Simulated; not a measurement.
## Cl on Nb(110): change of the work function

How does Cl on the hollow site change the work function of Nb(110) as the layer fills?

Program: an electronic-structure code. Level of theory: plane-wave DFT, PBE, built-in PAW. Results are calculated unless marked as measured.

## Step 1: The structure

The cell holds 4 atoms: 4 Nb. Its edges and angles: a = 2.858 Å, b = 2.858 Å, c = 25.000 Å, α = 90.0°, β = 90.0°, γ = 70.5°. Vacuum lies along c.

## Step 2: The clean slab

The bare slab comes first, as the zero from which every change is counted. The two lowest layers are held at bulk places and the upper ones relax. The dipole correction removes the false field that a one-sided slab makes across the periodic vacuum, so each face gets a flat vacuum level of its own.

Contents of input.yaml:

```yaml
crystal:
  lattice:
    - [2.3334523779, -1.65, 0.0]
    - [2.3334523779, 1.65, 0.0]
    - [0.0, 0.0, 25.0003571337]
  atoms:
    - { symbol: Nb, position: [0.0, 0.0, 0.3599948573] }
    - { symbol: Nb, position: [0.5, 0.5, 0.4533316191] }
    - { symbol: Nb, position: [0.0, 0.0, 0.5466683809] }
    - { symbol: Nb, position: [0.5, 0.5, 0.6400051427] }
kpoints:
  mp_grid: { grid: [12, 12, 1] }
hamiltonian:
  xc: pbe
scf:
  occupations: { method: fermi_dirac, width: 0.1 }
  convergence: { dr2_threshold: 1.0e-08 }
efield:
  axis: 3
  dipole_correction: true
  ramp_position: 0.97
  ramp_width: 0.06
relax:
  f_tol: 0.02
  max_steps: 60
  constraints: [{ sites: [0, 1] }]
output:
  write_potential: true
  write_density: true
  volumetric_format: npy
```

Command:

```bash
$ dft run input.yaml --threads 4 --pin off --max-ram 16384MiB --backend cpu --events-out ev --progress --plain --runs-dir out
```

Numbers of over 12 decimals in the logs are rounded to 6 here.

Output:

```text
Engine: dft, aarch64-unknown-linux-gnu
Pseudopotentials: kind: paw
Pseudopotential: Nb, paw, valence charge 13, recommended cutoff 420 eV (normal), Nb.paw
Functional definition: PBE
  parameter kappa = 0.804
  parameter beta = 0.066725
  exchange = pbe_x(kappa = kappa, mu = beta*pi^2/3)
  correlation = pbe_c(beta = beta)
Crystal: 4 atoms, lattice volume = 192.513 Å³
Basis set: ecut = 420 eV, 3769 PW (Γ), exchange–correlation on 40×40×360 points (8 copies of the dense FFT grid, shifted against one another)
Bands: 32, of which v1, the nominal top of the filled ones, is band 26 counted from 1 (25 counted from 0)
Symmetry: 4 space group operations
k-points: 43 of 144
Non-local potential: Nb, projectors of the file, l = 0: 3, l = 1: 2, l = 2: 2, l = 3: 1
PAW form: soft (Blöchl's): semilocal exchange-correlation on the pseudo side does not see the compensation charge
PAW one-centre angular grid: Nb, 590 points (default); XC on 64 Gauss nodes
Initial density: superposition of atomic densities (neutral atoms: chi_scale 0, normalization atom), corrected by the library's trained network
Initial wavefunctions: pseudopotential atomic-orbital guess
Functional: x = pbe(κ = 0.804, μ = 0.219515), c = pbe(β = 0.066725)
SCF iter   1: F=—  HF=-18207.315250 eV  |F-HF|=—  |Δ(HF+E_count)|=         —  Δρ=9.75e-3  dr2=3.31e0  ethr=1.77e-3  p=0.000 e·Å  D=2.85e-14 V/Å  ΔV_dip=-0.00 eV  dr2_dipole=3.46e-7  V_vac-E_F(+/−)=4.87/4.87 eV  ⟨swp⟩=7.8  Hψ=6620  notcnv=0
efield: sawtooth ramp at fractional position 0.9700 (set: `efield.ramp_position`, or a place that a band, a saddle search or an elastic batch's reference lends), width 0.0600; the density the first Hamiltonian is built on has a dipole p = 0.000 e·Å; the dipole correction subtracts the counter field D = 2.85e-14 V/Å, which shifts the + side's vacuum level by -0.00 eV against the − side's; the planar-averaged density in the ramp window peaks in size at 3.8e-6 e/Å³
preconditioner: auto → LDOS  [metal: Δε(μ)=0.022 eV  Ē_g=3.353 eV  σ=0.100 eV  W_gap=0.06  n_scr=16 (ndim 8)  ℏωp=12.0 eV  f_vac=0.550  D(μ)=4.82/eV (n_scr^D=16)  β→1.0]
SCF iter   2: F=—  HF=-18207.212039 eV  |F-HF|=—  |Δ(HF+E_count)|=   1.03e-1  Δρ=3.07e-3  dr2=1.93e-1  ethr=1.77e-3  p=-0.000 e·Å  D=-8.90e-6 V/Å  ΔV_dip=0.00 eV  dr2_dipole=7.29e-7  V_vac-E_F(+/−)=4.49/4.49 eV  ⟨swp⟩=2.1  Hψ=1844  notcnv=0
SCF iter   3: F=—  HF=-18207.208754 eV  |F-HF|=—  |Δ(HF+E_count)|=   3.28e-3  Δρ=5.93e-4  dr2=5.77e-3  ethr=3.70e-4  p=-0.000 e·Å  D=-3.40e-6 V/Å  ΔV_dip=0.00 eV  dr2_dipole=4.10e-8  V_vac-E_F(+/−)=4.55/4.55 eV  ⟨swp⟩=1.2  Hψ=1387  notcnv=0
SCF iter   4: F=—  HF=-18207.208629 eV  |F-HF|=—  |Δ(HF+E_count)|=   1.26e-4  Δρ=1.54e-4  dr2=7.62e-5  ethr=1.11e-5  p=0.000 e·Å  D=1.34e-7 V/Å  ΔV_dip=-0.00 eV  dr2_dipole=3.51e-10  V_vac-E_F(+/−)=4.53/4.53 eV  ⟨swp⟩=2.0  Hψ=1725  notcnv=0
SCF iter   5: F=—  HF=-18207.208643 eV  |F-HF|=—  |Δ(HF+E_count)|=   1.47e-5  Δρ=3.90e-5  dr2=6.01e-6  ethr=1.46e-7  p=0.000 e·Å  D=1.81e-7 V/Å  ΔV_dip=-0.00 eV  dr2_dipole=6.51e-11  V_vac-E_F(+/−)=4.53/4.53 eV  ⟨swp⟩=2.6  Hψ=2386  notcnv=0
SCF iter   6: F=—  HF=-18207.208496 eV  |F-HF|=—  |Δ(HF+E_count)|=   1.47e-4  Δρ=1.47e-5  dr2=2.08e-6  ethr=1.16e-8  p=-0.000 e·Å  D=-1.62e-7 V/Å  ΔV_dip=0.00 eV  dr2_dipole=6.95e-12  V_vac-E_F(+/−)=4.53/4.53 eV  ⟨swp⟩=3.0  Hψ=2770  notcnv=0
SCF iter   7: F=—  HF=-18207.208496 eV  |F-HF|=—  |Δ(HF+E_count)|=   1.30e-7  Δρ=4.32e-6  dr2=5.36e-8  ethr=4.00e-9  p=-0.000 e·Å  D=-7.89e-8 V/Å  ΔV_dip=0.00 eV  dr2_dipole=7.06e-14  V_vac-E_F(+/−)=4.53/4.53 eV  ⟨swp⟩=2.1  Hψ=1842  notcnv=0
SCF iter   8: F=-18207.208496 eV  HF=-18207.208496 eV  |F-HF|=1.09e-8  |Δ(HF+E_count)|=   6.18e-8  Δρ=1.14e-6  dr2=3.94e-9  ethr=1.92e-11  p=-0.000 e·Å  D=-4.82e-8 V/Å  ΔV_dip=0.00 eV  dr2_dipole=6.75e-14  V_vac-E_F(+/−)=4.53/4.53 eV  ⟨swp⟩=10.7  Hψ=10041  notcnv=0
SCF 1 converged in 8 iterations: F = -18207.208496 eV  dr2 = 3.94e-9
  greatest PAW one-centre occupation: 0.998 electrons in one spin orbital (limit 2), on the Nb atom at site 1 (counted from 0), in its partial waves of l = 0
relax step   1: F+E_penalty+E_count = -18207.20849629 eV  Δ(F+E_penalty+E_count) = +0.000e0 eV  max|allowed force component| = 3.894e-1 eV/Å  Δτ_max = 0.0000 Å  (8 SCF iters, accepted)
Initial density: handed on by an earlier stage of this run
Initial wavefunctions: those handed on with the density
iter 1 solved again at ethr=8.91e-4 eV; its pass at ethr=3.10e-3 eV (dr2=4.63e-1 eV) is discarded
SCF iter   1: F=—  HF=-18207.238086 eV  |F-HF|=—  |Δ(HF+E_count)|=         —  Δρ=7.19e-3  dr2=5.38e-1  ethr=8.91e-4  p=0.000 e·Å  D=2.41e-7 V/Å  ΔV_dip=-0.00 eV  dr2_dipole=3.75e-2  V_vac-E_F(+/−)=4.55/4.55 eV  ⟨swp⟩=1.5  Hψ=5041  notcnv=0
efield: sawtooth ramp at fractional position 0.9700 (set: `efield.ramp_position`, or a place that a band, a saddle search or an elastic batch's reference lends), width 0.0600; the density the first Hamiltonian is built on has a dipole p = 0.000 e·Å; the dipole correction subtracts the counter field D = 2.41e-7 V/Å, which shifts the + side's vacuum level by -0.00 eV against the − side's; the planar-averaged density in the ramp window peaks in size at 1.7e-6 e/Å³
eigensolver tolerance schedule calibrated: the retry pair's looser diagonalisation under-reported the residual by θ = 0.14 (0.26/decade); ethr = c·dr2/N_el runs at the constant in force after the calibration composes with the one it found (an armed cap, an earlier calibration), c = 1.5e-2
preconditioner: auto → LDOS  [metal: Δε(μ)=0.018 eV  Ē_g=3.370 eV  σ=0.100 eV  W_gap=0.04  n_scr=16 (ndim 8)  ℏωp=12.0 eV  f_vac=0.554  D(μ)=5.21/eV (n_scr^D=16)  β→1.0]
SCF iter   2: F=—  HF=-18207.209043 eV  |F-HF|=—  |Δ(HF+E_count)|=   2.90e-2  Δρ=3.22e-3  dr2=5.71e-2  ethr=1.58e-4  p=0.007 e·Å  D=6.44e-3 V/Å  ΔV_dip=-0.16 eV  dr2_dipole=5.95e-4  V_vac-E_F(+/−)=4.37/4.53 eV  ⟨swp⟩=3.3  Hψ=2989  notcnv=0
SCF iter   3: F=—  HF=-18207.204924 eV  |F-HF|=—  |Δ(HF+E_count)|=   4.12e-3  Δρ=1.43e-3  dr2=1.52e-2  ethr=1.68e-5  p=0.003 e·Å  D=2.81e-3 V/Å  ΔV_dip=-0.07 eV  dr2_dipole=7.68e-6  V_vac-E_F(+/−)=4.46/4.54 eV  ⟨swp⟩=3.1  Hψ=2994  notcnv=0
SCF iter   4: F=—  HF=-18207.202553 eV  |F-HF|=—  |Δ(HF+E_count)|=   2.37e-3  Δρ=3.42e-4  dr2=7.98e-4  ethr=4.45e-6  p=0.004 e·Å  D=3.39e-3 V/Å  ΔV_dip=-0.08 eV  dr2_dipole=2.67e-7  V_vac-E_F(+/−)=4.44/4.53 eV  ⟨swp⟩=2.6  Hψ=2412  notcnv=0
SCF iter   5: F=—  HF=-18207.202529 eV  |F-HF|=—  |Δ(HF+E_count)|=   2.35e-5  Δρ=9.09e-5  dr2=2.93e-5  ethr=2.34e-7  p=0.004 e·Å  D=3.58e-3 V/Å  ΔV_dip=-0.09 eV  dr2_dipole=4.90e-7  V_vac-E_F(+/−)=4.44/4.53 eV  ⟨swp⟩=3.2  Hψ=2733  notcnv=0
SCF iter   6: F=—  HF=-18207.202389 eV  |F-HF|=—  |Δ(HF+E_count)|=   1.40e-4  Δρ=2.49e-5  dr2=4.44e-6  ethr=8.60e-9  p=0.004 e·Å  D=3.50e-3 V/Å  ΔV_dip=-0.09 eV  dr2_dipole=1.74e-6  V_vac-E_F(+/−)=4.44/4.53 eV  ⟨swp⟩=3.0  Hψ=2702  notcnv=0
SCF iter   7: F=—  HF=-18207.202390 eV  |F-HF|=—  |Δ(HF+E_count)|=   4.75e-7  Δρ=7.49e-6  dr2=1.67e-7  ethr=1.30e-9  p=0.004 e·Å  D=3.50e-3 V/Å  ΔV_dip=-0.09 eV  dr2_dipole=3.59e-9  V_vac-E_F(+/−)=4.44/4.53 eV  ⟨swp⟩=2.7  Hψ=2651  notcnv=0
SCF iter   8: F=-18207.202390 eV  HF=-18207.202390 eV  |F-HF|=1.21e-8  |Δ(HF+E_count)|=   1.49e-7  Δρ=1.97e-6  dr2=9.33e-9  ethr=2.94e-12  p=0.004 e·Å  D=3.48e-3 V/Å  ΔV_dip=-0.09 eV  dr2_dipole=2.89e-9  V_vac-E_F(+/−)=4.44/4.53 eV  ⟨swp⟩=8.0  Hψ=10634  notcnv=0
SCF 2 converged in 8 iterations: F = -18207.202390 eV  dr2 = 9.33e-9
  greatest PAW one-centre occupation: 0.998 electrons in one spin orbital (limit 2), on the Nb atom at site 2 (counted from 0), in its partial waves of l = 0
relax step   2: F+E_penalty+E_count = -18207.20238996 eV  Δ(F+E_penalty+E_count) = +6.106e-3 eV  max|allowed force component| = 5.460e-1 eV/Å  Δτ_max = 0.1121 Å  (8 SCF iters, rejected (line search))
SCF iter   1: F=—  HF=-18207.232312 eV  |F-HF|=—  |Δ(HF+E_count)|=         —  Δρ=3.81e-3  dr2=1.71e-1  ethr=2.81e-3  p=0.004 e·Å  D=3.48e-3 V/Å  ΔV_dip=-0.09 eV  dr2_dipole=1.74e-2  V_vac-E_F(+/−)=4.43/4.51 eV  ⟨swp⟩=3.3  Hψ=2664  notcnv=0
efield: sawtooth ramp at fractional position 0.9700 (set: `efield.ramp_position`, or a place that a band, a saddle search or an elastic batch's reference lends), width 0.0600; the density the first Hamiltonian is built on has a dipole p = 0.004 e·Å; the dipole correction subtracts the counter field D = 3.48e-3 V/Å, which shifts the + side's vacuum level by -0.09 eV against the − side's; the planar-averaged density in the ramp window peaks in size at 6.3e-7 e/Å³
preconditioner: auto → LDOS  [metal: Δε(μ)=0.008 eV  Ē_g=3.319 eV  σ=0.100 eV  W_gap=0.02  n_scr=16 (ndim 8)  ℏωp=12.0 eV  f_vac=0.550  D(μ)=5.23/eV (n_scr^D=16)  β→1.0]
SCF iter   2: F=—  HF=-18207.224856 eV  |F-HF|=—  |Δ(HF+E_count)|=   7.46e-3  Δρ=1.60e-3  dr2=1.23e-2  ethr=3.28e-4  p=0.001 e·Å  D=6.92e-4 V/Å  ΔV_dip=-0.02 eV  dr2_dipole=1.65e-4  V_vac-E_F(+/−)=4.51/4.53 eV  ⟨swp⟩=2.0  Hψ=2164  notcnv=0
SCF iter   3: F=—  HF=-18207.224244 eV  |F-HF|=—  |Δ(HF+E_count)|=   6.13e-4  Δρ=7.77e-4  dr2=4.90e-3  ethr=2.36e-5  p=0.002 e·Å  D=2.17e-3 V/Å  ΔV_dip=-0.05 eV  dr2_dipole=2.59e-4  V_vac-E_F(+/−)=4.47/4.53 eV  ⟨swp⟩=3.0  Hψ=2617  notcnv=0
SCF iter   4: F=—  HF=-18207.223479 eV  |F-HF|=—  |Δ(HF+E_count)|=   7.65e-4  Δρ=1.96e-4  dr2=2.48e-4  ethr=9.42e-6  p=0.002 e·Å  D=1.60e-3 V/Å  ΔV_dip=-0.04 eV  dr2_dipole=3.10e-5  V_vac-E_F(+/−)=4.49/4.53 eV  ⟨swp⟩=2.2  Hψ=1964  notcnv=0
SCF iter   5: F=—  HF=-18207.223472 eV  |F-HF|=—  |Δ(HF+E_count)|=   6.98e-6  Δρ=5.31e-5  dr2=1.59e-5  ethr=4.77e-7  p=0.001 e·Å  D=1.41e-3 V/Å  ΔV_dip=-0.04 eV  dr2_dipole=1.61e-7  V_vac-E_F(+/−)=4.49/4.53 eV  ⟨swp⟩=2.1  Hψ=1981  notcnv=0
SCF iter   6: F=—  HF=-18207.223476 eV  |F-HF|=—  |Δ(HF+E_count)|=   4.05e-6  Δρ=1.30e-5  dr2=6.58e-7  ethr=3.06e-8  p=0.002 e·Å  D=1.41e-3 V/Å  ΔV_dip=-0.04 eV  dr2_dipole=8.08e-8  V_vac-E_F(+/−)=4.49/4.53 eV  ⟨swp⟩=2.4  Hψ=2238  notcnv=0
SCF iter   7: F=—  HF=-18207.223328 eV  |F-HF|=—  |Δ(HF+E_count)|=   1.48e-4  Δρ=4.71e-6  dr2=9.91e-8  ethr=1.27e-9  p=0.001 e·Å  D=1.40e-3 V/Å  ΔV_dip=-0.04 eV  dr2_dipole=1.72e-8  V_vac-E_F(+/−)=4.49/4.53 eV  ⟨swp⟩=3.0  Hψ=2706  notcnv=0
SCF iter   8: F=-18207.223328 eV  HF=-18207.223328 eV  |F-HF|=7.40e-9  |Δ(HF+E_count)|=   5.84e-8  Δρ=1.53e-6  dr2=8.89e-9  ethr=1.92e-11  p=0.001 e·Å  D=1.41e-3 V/Å  ΔV_dip=-0.04 eV  dr2_dipole=7.79e-10  V_vac-E_F(+/−)=4.49/4.53 eV  ⟨swp⟩=8.6  Hψ=10247  notcnv=0
SCF 3 converged in 8 iterations: F = -18207.223328 eV  dr2 = 8.89e-9
relax step   3: F+E_penalty+E_count = -18207.22332794 eV  Δ(F+E_penalty+E_count) = -1.483e-2 eV  max|allowed force component| = 4.453e-3 eV/Å  Δτ_max = 0.0537 Å  (8 SCF iters, accepted)
NSCF: frozen V_eff on 43 k-points
the search or the solves at the SCF's close seem to have found levels that the self-consistency loop had missed (the run counts 1). By its estimate they hold under 1e-12 electrons; where the run keeps them, the occupations were computed again with them
WARN: The output density's exchange-correlation potential varies sharply where the density is thin. Do not read a vacuum level from v_tot or v_xc, or from such a field of the output density. On a cell that repeats whose density bears no net charge and no dipole along the vacuum's axis use v_es (v_loc + v_h of the components); under efield.dipole_correction with no amplitude use v_es + v_field, which holds any externa [...]
SCF converged after 8 iterations
Free energy (F): -18207.223328 eV
Harris-Foulkes:  -18207.223328 eV  (|F-HF|=7.40e-9)
Internal energy: -18207.049194 eV  (E = F + TS)
E sigma→0 (E₀):  -18207.136261 eV
Entropy (-TS):   -0.174134 eV (-43.533 meV/atom)
Fermi energy:    4.006922 eV
Dipole field:    D = 0.001448 V/Å  (p = 0.001540 e·Å, saw-weighted, corrected)
Work function:   Φ+ = 4.4924 eV   Φ− = 4.5286 eV
Levels:          The Fermi level and band energies are counted from a zero that moves with the ramp; work functions are not
--- Per-component energies (eV) ---
  E_band       = -991.310328
  E_kinetic    = 1574.965990
  E_local      = -56308.310229  (includes V_loc(G=0)·N_el)
  E_nonlocal   = 481.684187
  E_hartree    = 27269.689687
  E_xc         = -699.311284
  E_vxc        = -847.940007  (∫ρ·V_xc dr)
  E_paw        = -12294.007992  (= ΣΔE_a)
  E_vpaw       = -431.089472  (= ΣTr[D̂ρ^β])
  E_aug_tail   = 0.000027  (compensation charges beyond the density's cutoff)
  E_efield     = 0.000001  (sawtooth field / dipole correction)
  E_vefield    = 0.000464  (∫n·V_field dr)
  E_ewald      = 21768.240419
  E_smearing   = -0.174134  (= −TS)
  E_closure    = -0.000000  (closes the sum)
  Σ components = -18207.223328   (vs F -18207.223328, Δ=0.00e0)
--- Forces (eV/Å), atoms counted from 1 ---
  atom   1  Nb     0.00000000     0.00000000     0.34062080
  atom   2  Nb     0.00000000     0.00000000    -0.33312820
  atom   3  Nb     0.00000000     0.00000000    -0.00306116
  atom   4  Nb     0.00000000     0.00000000    -0.00445260
  max |Σ_I F_I| component: 2.12e-5 eV/Å
--- Band table (eV; the first three rows and the last of 43) ---
  k-point 0: bands = [... 22 lower, 3.4466, 3.5123, 3.6764, 4.0611, 4.1727, 4.6389, 4.6520, 5.6784, ... 2 higher]
  k-point 1: bands = [... 22 lower, 3.4048, 3.4548, 3.6401, 4.0028, 4.2565, 4.3791, 4.7400, 5.2644, ... 2 higher]
  k-point 2: bands = [... 22 lower, 3.1785, 3.3530, 3.5747, 3.7357, 3.8698, 4.4583, 4.7888, 5.0334, ... 2 higher]
  k-point 42: bands = [... 22 lower, 2.6735, 3.3174, 3.8761, 5.5518, 5.7661, 6.0386, 6.2753, 6.6835, ... 2 higher]
--- Relaxed structure (3 steps of the walk, 2 accepted, 0 SCFs on fresh bases) ---
  F+E_penalty+E_count = -18207.22332794 eV   max|allowed force component| = 4.453e-3 eV/Å
  atoms:
    - { symbol: Nb, position: [0.0, 0.0, 0.359995] }
    - { symbol: Nb, position: [0.5, 0.5, 0.4533316191] }
    - { symbol: Nb, position: [0.0, 0.0, 0.547835] }
    - { symbol: Nb, position: [0.5, 0.5, 0.637856] }
```

Wall time 18 s (4 threads of Arm Neoverse V1, shared host); peak memory 0.56 GiB; 68 s of CPU time.

The steps of the relaxation:

| step | energy less that of the first step (eV) | largest force component (eV/Å) |
| --- | --- | --- |
| 1 | 0.0000 | 0.3894 |
| 2 | 0.0061 | 0.5460 |
| 3 | -0.0148 | 0.0045 |

Relaxation step 2 was tried and not accepted.

Forces are held to the 4 operations that the run works with; a distortion that breaks them can't arise in this run.

The atoms that moved most (Å):

| atom | dx | dy | dz | length |
| --- | --- | --- | --- | --- |
| Nb4 | 0.000 | 0.000 | -0.054 | 0.054 |
| Nb3 | 0.000 | 0.000 | 0.029 | 0.029 |

Final coordinates:

```xyz
4
Lattice="2.3335 -1.6500 0.0000 2.3335 1.6500 0.0000 0.0000 0.0000 25.0004" Properties=species:S:1:pos:R:3
Nb    0.0000    0.0000    9.0000
Nb    2.3335    0.0000   11.3335
Nb    0.0000    0.0000   13.6961
Nb    2.3335    0.0000   15.9466
```

Numbers from this step:

| Quantity | Value |
| --- | --- |
| energy at zero smearing | -18207.1363 eV |
| work function, upper face | 4.492 eV |
| work function, lower face | 4.529 eV |
| dipole along the normal | 0.001540 e·Å |
| step between the vacuum levels | -0.03620 eV |

Running mean over 2.333 Å of the planar mean; the ramp of the sawtooth is left out. Electron's electrostatic potential energy less the Fermi level against z:

| z (Å) | electron's electrostatic potential energy less the Fermi level (eV) |
| --- | --- |
| 4 | 4.53 |
| 5 | 4.51 |
| 6 | 4.34 |
| 7 | 2.78 |
| 8 | -5.88 |
| 9 | -11.0 |
| 10 | -11.0 |
| 11 | -10.9 |
| 12 | -10.8 |
| 13 | -10.7 |
| 14 | -11.2 |
| 15 | -11.8 |
| 16 | -11.1 |
| 17 | -5.33 |
| 18 | 2.95 |
| 19 | 4.33 |
| 20 | 4.48 |
| 21 | 4.49 |

The relaxation took 3 steps and lowered the energy by 0.015 eV; the largest force on the free atoms ends at 0.0045 eV/Å.

The work function of the upper face is 4.49 eV.

[end of part 1 of 4]

[Logs are printed without paths, hosts, clocks, repeated set-up lines and the standing remarks that a program may print on its own settings, such as how far it seeks lower states.]

[Hosts, paths, dates, database ids (printed as entryN), source tags and the programs' standing remarks are cut or masked in the printed files.]

[Maps of the electrostatic potential energy from the program leave out the sawtooth potential of an applied field or a dipole correction, so their vacuum need not be flat; planar profiles and work functions include it.]
